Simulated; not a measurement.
# TePtS monolayer, Janus: from the cell to its phonons, part 2 of 2

Aim: the vibrations of TePtS monolayer, Janus, their spectra, and whether the structure is stable.

DFT PBE, scalar-relativistic, plane waves, PAW.

So far. Step 4 (Tight relaxation): The largest force component left is 0.13 meV/Å, within the tolerances set. Step 5 (Linear response at the zone centre): Before it was imposed, the acoustic sum rule was missed by 1.6e-4 eV/Å² and the charge sum rule by 9.3e-4 e. Small misses are needed for a sound result but don't prove that mesh and cutoff are converged. The lowest optical mode is real, 167 cm⁻¹.

**6. Phonons on a q mesh**

Stability and thermal properties need the whole zone. Linear response on a 3×3×1 q mesh gives force constants as far as a supercell of that size would, and the tensors from the zone-centre run are typed in so that the long-range dipole term is interpolated apart.

File input.yaml:

```yaml
crystal:
  lattice:
    - [3.8107060165, 0.0, 0.0]
    - [-1.9053530082, 3.3001682167, 0.0]
    - [0.0, 0.0, 30.0]
  atoms:
    - { symbol: Pt, position: [0.0, 0.0, 0.3349775758] }
    - { symbol: S, position: [0.3333333333, 0.6666666667, 0.37455889] }
    - { symbol: Te, position: [0.6666666667, 0.3333333333, 0.2871302009] }
  periodic: [true, true, false]
kpoints:
  mp_grid: { grid: [9, 9, 1] }
hamiltonian:
  xc: pbe
scf:
  occupations: { method: fixed }
output:
  eigenvalues: true
phonons:
  method: dfpt
  qmesh: [3, 3, 1]
  temperatures: { t_max: 1000, t_step: 50 }
  qpath:
    path:
      - [0.0, 0.0, 0.0]
      - [0.5, 0.0, 0.0]
      - [0.33333333, 0.33333333, 0.0]
      - [0.0, 0.0, 0.0]
    npoints: 10
  isolated: true
  non_analytic_term:
    high_frequency_dielectric_tensor: [[4.8015, 0.0, 0.0], [0.0, 4.8015, 0.0], [0.0, 0.0, 1.1658]]
    born_effective_charges:
      - { species: Pt, tensor: [[2.2784, 0.0, 0.0], [0.0, 2.2784, 0.0], [0.0, 0.0, -0.0257]] }
      - { species: S, tensor: [[-2.1889, 0.0, 0.0], [0.0, -2.1889, 0.0], [0.0, 0.0, -0.0041]] }
      - { species: Te, tensor: [[-0.0895, 0.0, 0.0], [0.0, -0.0895, 0.0], [0.0, 0.0, 0.0299]] }
    source: "zone-centre run at this cell"
```

Started as:

```sh
dft run input.yaml --threads 8 --pin off --max-ram 14336MiB --backend cpu --events-out ev --progress --plain --runs-dir out
```

Numbers of over 12 decimals in the logs are rounded to 6 here.

Output:

```text
Warning: phonons: the dynamical matrix that this run interpolates holds no multipole term above the dipole-dipole one, and a site of this crystal is no centre of inversion, so its interpolated transverse optical and acoustic branches and sound speeds can stay off near Gamma, and the density of states and the thermodynamics with them. What a run solves at a wave vector of phonons.qpoints, Gamma apart, where the deck admits one, is free of this, and under fd what a larger phonons.supercell samples
[...]
Crystal: 3 atoms, lattice volume = 377.279 Å³
Basis set: ecut = 420 eV, 7361 PW (Γ), exchange–correlation on 54×54×432 points (8 copies of the dense FFT grid, shifted against one another)
Bands: 24, of which v1, the nominal top of the filled ones, is band 20 counted from 1 (19 counted from 0)
Symmetry: 6 space group operations
k-points: 12 of 81 (time reversal used)
[...]
SCF iter   1: F=—  HF=-20405.860949 eV  |F-HF|=—  |Δ(HF+E_count)|=         —  Δρ=1.49e-3  dr2=9.54e-3  ethr=1.77e-3  ⟨swp⟩=8.3  Hψ=1684  notcnv=0  defer=24
[...]
SCF iter  15: F=-20405.861220 eV  HF=-20405.861220 eV  |F-HF|=8.73e-11  |Δ(HF+E_count)|=  1.46e-11  Δρ=1.46e-8  dr2=1.09e-12  ethr=1.00e-12  ⟨swp⟩=23.5  Hψ=2758  notcnv=0
SCF 1 converged in 15 iterations: F = -20405.861220 eV  dr2 = 1.09e-12
[...]
DFPT response loops at q = (0, 0, 0) (fractional): preconditioner auto → none (the input reference at scf.mixing.eps_inf says where Resta's filter doesn't serve); β = 0.50; Broyden in place of MSR1
[...]
SCF converged after 15 iterations
Free energy (F): -20405.861220 eV
[...]
Internal energy: -20405.861220 eV  (E = F + TS)
E sigma→0 (E₀):  -20405.861220 eV
Fermi energy:    -5.518792 eV
[...]
--- Band table (eV; the first three rows and the last of 12) ---
  k-point 0: bands = [... 16 lower, -7.1894, -5.9737, -5.6220, -5.6220, -2.7039 (-2.7039°), -2.7039 (-2.7039°), -1.6311, -0.5995]
  k-point 1: bands = [... 16 lower, -7.3809, -6.1198, -5.6637, -5.5888, -3.5013, -2.9077, -1.3327, -0.2950]
  k-point 2: bands = [... 16 lower, -7.8199, -6.3505, -5.9532, -5.6189, -4.3951, -3.1523, -0.7161, -0.3171]
  k-point 11: bands = [... 16 lower, -8.5379, -7.5718, -6.9627, -6.5427, -4.6260, -3.4408, -0.3893, 1.4249]
  ° read free of the cell's end (the report's vacuum.weakly_bound_levels)
--- Phonons (Γ-DFPT): 6 representative perturbations + reference (Σ response iterations 31) ---
  ASR residual: 1.869e-5 → 0.000e0 eV/Å²; symmetrization residual: 1.728e-5 eV/Å²
  ASR residual per site (eV/Å²): 1.87e-5 8.72e-6 1.72e-5
  Γ frequencies (cm⁻¹): 0.00 0.00 0.00 167.30 167.30 177.90 240.86 240.86 285.31
--- Phonons (arbitrary-q DFPT): 3 irreducible q on the 3×3×1 mesh ---
  q = [0.0000, 0.0000, 0.0000] (star 1, of the zone-centre solve; hermiticity 2.34e-6, symmetrization 1.01e-10): 0.00 0.00 0.00 167.30 167.30 177.90 240.86 240.86 285.31
  q = [0.0000, 0.3333, 0.0000] (star 6, 9 solved perturbations on 45 of 81 k-point pairs; hermiticity 1.81e-6, symmetrization 4.56e-10): 51.88 71.18 104.52 170.65 172.92 186.82 232.98 255.48 275.07
  q = [0.3333, 0.3333, 0.0000] (star 2, 6 solved perturbations in 192 linear systems a pass and spin channel, the states on 45 of 81 k-point pairs; hermiticity 1.88e-6, symmetrization 1.27e-7): 72.53 109.74 115.89 166.78 181.78 184.68 244.74 249.21 262.72
  sum rule: each row above includes the acoustic sum rule's correction from the zone centre's row sums; it moved no ω² by more than (0.27 cm⁻¹)²
  mesh force constants: q→R imaginary residual 1.47e-16; ASR residual 1.869e-5 → 0.000e0 eV/Å²; symmetrization residual 1.421e-14 eV/Å²
  interpolated dispersion: 31 rows × 9 modes
  density of states and harmonic sums: on the 21×21×1 q-mesh, interpolated from the force constants of a 3×3×1 supercell (with the dipole–dipole term of supplied tensors)
  largest difference from the sums on the solved wave vectors: F 7.79e-2 eV, S 9.79e-5 and C_V 1.99e-5 eV/K
  zero-point energy: 0.093815 eV/cell   skipped modes (ω ≤ 0): 9, of them read as no rigid motion or as one in doubt: 6 (9.524e-2 modes/cell left out, lowest -9.99 cm⁻¹)   left out of the sums: 1.13e-2 of the cell's modes: C_V's classical limit lies that fraction below 3 k_B per atom; for a crystal, a wire or a layer, F and S can be off by more, and a phonons.interpolated_qmesh denser along its periods is the remedy for the sampling
```

Wall time 67 s (8 threads of Intel Xeon Platinum 8488C (Sapphire Rapids), shared host); peak memory 2 GiB.

This step gave:

| Property | Result |
| --- | --- |
| sum-rule residual before enforcement | 1.87e-5 eV/Å² |
| lowest frequency on the path | -10.04 cm⁻¹ |
| highest frequency on the path or at a solved wavevector | 285.3 cm⁻¹ |
| lowest mode on the q mesh (acoustic modes at Γ apart) | 51.88 cm⁻¹ |

Frequencies (cm⁻¹) solved at each irreducible wavevector; negative means imaginary. Frequencies by wavevector, by row:

```csv
q in reciprocal lattice units,star,mode 1,mode 2,mode 3,mode 4,mode 5,mode 6,mode 7,mode 8,mode 9
0 0 0,1,0,0,0,167.3,167.3,177.9,240.9,240.9,285.3
0 0.3333 0,6,51.9,71.2,104.5,170.7,172.9,186.8,233,255.5,275.1
0.3333 0.3333 0,2,72.5,109.7,115.9,166.8,181.8,184.7,244.7,249.2,262.7
```

Interpolated from a 3×3×1 q mesh, with the LO-TO term (at Γ the limit along the path; where Γ stands inside the path, tables give the limit on arrival). Phonon branches along the path, in cm⁻¹:

```csv
point,branch 1,branch 2,branch 3,branch 4,branch 5,branch 6,branch 7,branch 8,branch 9
Γ,0,0,0,167,167,178,241,241,285
halfway,30,54,84,171,174,184,235,257,278
M,78,89,120,168,173,186,232,251,274
halfway,72,100,118,169,177,185,238,250,269
K,72,110,116,167,182,185,245,249,263
halfway,33,68,92,172,175,185,235,257,275
Γ,0,0,0,167,167,178,241,241,285
```

The phonon branches as a text plot (rows in cm⁻¹):

```
    279 |**********************                     *************
    267 |                      *********************
    255 | ******************************************************
    242 |*********                 ***************       ********
    230 |         *****************               *******
    218 |
    205 |
    193 |             ****
    181 |*************    ***************************************
    168 |********************************************************
    156 |
    144 |
    131 |
    119 |               *********************
    107 |             **            ****************
     95 |           **      ********           ***  **
     82 |         **    *******                   **  ***
     70 |       **  ********   ****************     **
     58 |     **  **  **                       ***    *****
     45 |       **  **                            **       **
     33 |   ****  **                                **   **
     21 | ****  **                                    ***  *****
      8 | **                                             **  ***
     -4 |*******                                           ******
         Γ                   M           K                      Γ
```

Tetrahedra on a 21×21×1 mesh, mean over bins of 5 cm-1. Interpolated from a 3×3×1 q mesh. Table of phonon density of states by wavenumber; read off at these points:

wavenumber (cm⁻¹), phonon density of states (1/cm⁻¹/cell) and a bar:
```
      -12      0.001 
        2      0.004 #
       18      0.010 #
       32      0.015 ##
       42      0.019 ###
       58      0.026 ####
       72      0.048 #######
       88      0.032 #####
      102      0.028 ####
      118      0.054 ########
      132      0.000 
      142      0.000 
      158      0.000 
      172      0.204 ##############################
      188      0.133 ####################
      202      0.000 
      218      0.000 
      232      0.082 ############
      238      0.096 ##############
      242      0.022 ###
      252      0.106 ################
      258      0.082 ############
      272      0.079 ############
      288      0.002
```

The partial phonon density of states has structure finer than the step of the table below, so its rows give means over 10 cm⁻¹, whole bins alone (the curve runs from -21.9 to 304 cm⁻¹). Peaks (cm⁻¹: height): Pt 72.3: 0.0313, 170.7: 0.0944, 185.0: 0.0539; S 236.3: 0.0952, 252.6: 0.104, 275.2: 0.0695; Te 72.3: 0.0252, 115.4: 0.0352, 170.7: 0.0987, 185.0: 0.0778.

Phonopy on the run's constants, 17x17x1 mesh, Gaussian sigma 2.3 cm-1. Interpolated from a 3×3×1 q mesh. Table of partial phonon density of states by wavenumber; means over each step; values in 1/cm⁻¹/cell:

```csv
wavenumber (cm⁻¹),Pt,S,Te
-10,0.00505,9.3e-4,0.00349
0,0.00124,2.2e-4,8.6e-4
10,0.00308,5.6e-4,0.00221
20,0.00571,0.00101,0.00411
30,0.00670,0.00118,0.00501
40,0.00905,0.00152,0.00690
50,0.0111,0.00175,0.00873
60,0.0153,0.00218,0.0123
70,0.0228,0.00271,0.0182
80,0.0121,0.00116,0.0107
90,0.0137,9.4e-4,0.0135
100,0.0122,7.7e-4,0.0144
110,0.0137,5.8e-4,0.025
120,0.00798,2.1e-4,0.0183
130,4.1e-5,6.0e-7,1.1e-4
140,0,0,0
150,0,0,0
160,0.00331,2.5e-4,0.00261
170,0.0704,0.00610,0.0700
180,0.0429,0.00261,0.0505
190,0.0208,4.9e-4,0.0301
200,1.1e-5,1.5e-7,1.6e-5
210,0,0,0
220,6.1e-6,5.2e-5,1.0e-6
230,0.00375,0.0366,4.4e-4
240,0.00614,0.0576,4.8e-4
250,0.00349,0.0662,7.4e-4
260,0.00138,0.0285,2.9e-4
270,0.00356,0.0466,5.0e-4
280,0.00372,0.0362,3.0e-4
290,4.1e-4,0.00305,1.1e-5
```

Symmetry leaves 3 wavevectors to solve. The lowest mode among them, the acoustic zeros apart, lies at q = (0, 0.333, 0) and is real, 51.9 cm⁻¹. Between them the interpolated path dips to 10i cm⁻¹.

**7. Isotope substitution, element S, natural mass 32.06 amu**

An isotope changes the mass and not the force constants, so no new electronic calculation is needed; the shifts show which modes move this element.

The same force constants with the mass of S changed from 32.060 to 33.968 u (phonopy, no LO-TO term). Both lists are sorted by frequency; levels can cross, so a row need not hold one and the same mode. Modes under 3 cm⁻¹ are left out. Isotope shifts, by row:

```csv
q,rank,natural mass (cm⁻¹),changed mass (cm⁻¹)
0 0 0,4,167.3,166.8
0 0 0,5,167.3,166.8
0 0 0,6,177.9,177.7
0 0 0,7,240.9,235.3
0 0 0,8,240.9,235.3
0 0 0,9,285.3,278.2
0 0.3333 0,1,51.87,51.75
0 0.3333 0,2,71.18,71.06
0 0.3333 0,3,104.5,104.4
0 0.3333 0,4,170.7,170.3
0 0.3333 0,5,172.9,172.8
0 0.3333 0,6,186.8,186.8
0 0.3333 0,7,233,227.2
0 0.3333 0,8,255.5,248.6
0 0.3333 0,9,275.1,268
0.3333 0.3333 0,1,72.53,72.4
0.3333 0.3333 0,2,109.7,109.7
0.3333 0.3333 0,3,115.9,115.9
0.3333 0.3333 0,4,166.8,166.8
0.3333 0.3333 0,5,181.8,181.6
0.3333 0.3333 0,6,184.7,184.7
0.3333 0.3333 0,7,244.7,237.8
0.3333 0.3333 0,8,249.2,242.3
0.3333 0.3333 0,9,262.7,255.7
```

A mode of this element alone would shift by -2.85 %. The highest zone-centre frequency without the field goes from 285.3 to 278.2 cm⁻¹ (-2.5 %). The product of the frequency ratios over all optical modes at Γ is 0.924; the product rule, (m/m′)^(3k/2) (M′/M)^(3/2) with k = 1 such atoms and M the mass of the cell, gives 0.924.

**8. Isotope substitution, element Te, natural mass 127.6 amu**

The same for Te, from 127.60 to 129.91 u.

A mode of this element alone would shift by -0.89 %. The highest zone-centre frequency without the field goes from 285.3 to 285.3 cm⁻¹ (+0.0 %). The product of the frequency ratios over all optical modes at Γ is 0.983; the product rule, (m/m′)^(3k/2) (M′/M)^(3/2) with k = 1 such atoms and M the mass of the cell, gives 0.983.

**9. Outcome**

```json
{"space group after relaxation (within 0.01 Å)": "P3m1", "area per atom": "4.19 Å²", "gap on the k-mesh": "0.893 eV", "highest optical mode at the zone centre (no LO-TO term)": "285 cm⁻¹", "lowest optical zone-centre mode": "167 cm⁻¹", "largest Born charge (third of the trace)": "1.51 e", "lowest mode on the q mesh (acoustic modes at Γ apart)": "51.9 cm⁻¹", "highest frequency on the path or at a solved wavevector": "285 cm⁻¹", "imaginary modes on the 3×3×1 q mesh": "none"}
```

**Reading.** No mode is imaginary at the 3 irreducible wavevectors solved, but between them the interpolated path dips to 10.0i cm⁻¹, so stability is not settled. Without the field, the optical modes at Γ span 167 to 285 cm⁻¹. The highest mode in this list at Γ, 285.3 cm⁻¹, is mostly motion of S (87 % of the kinetic energy). The strongest infrared line is at 241 cm⁻¹. Averaged over orientations, the strongest Raman line at 532 nm and 300 K is at 285 cm⁻¹. The tensors are the static, non-resonant ones, while 532 nm light (2.33 eV) lies above the computed gap. In a sheet or slab the interpolated bending branch near Γ is rough, since the rotational sum rule isn't imposed. Dielectric tensors refer to the cell with its vacuum. The program warns that the interpolation holds no quadrupole term, so branches close to Γ can be off in this crystal. Spin-orbit coupling is left out, which can matter for the heavy elements here. The starting cell was built on a prototype and not taken from a measurement. These are harmonic frequencies at zero temperature: anharmonic shifts, linewidths and thermal expansion are left out.

[Logs are printed without paths, hosts, clocks, repeated set-up lines and the standing remarks that a program may print on its own settings, such as how far it seeks lower states.]

[Hosts, paths, dates, database ids (printed as entryN), source tags and the programs' standing remarks are cut or masked in the printed files.]
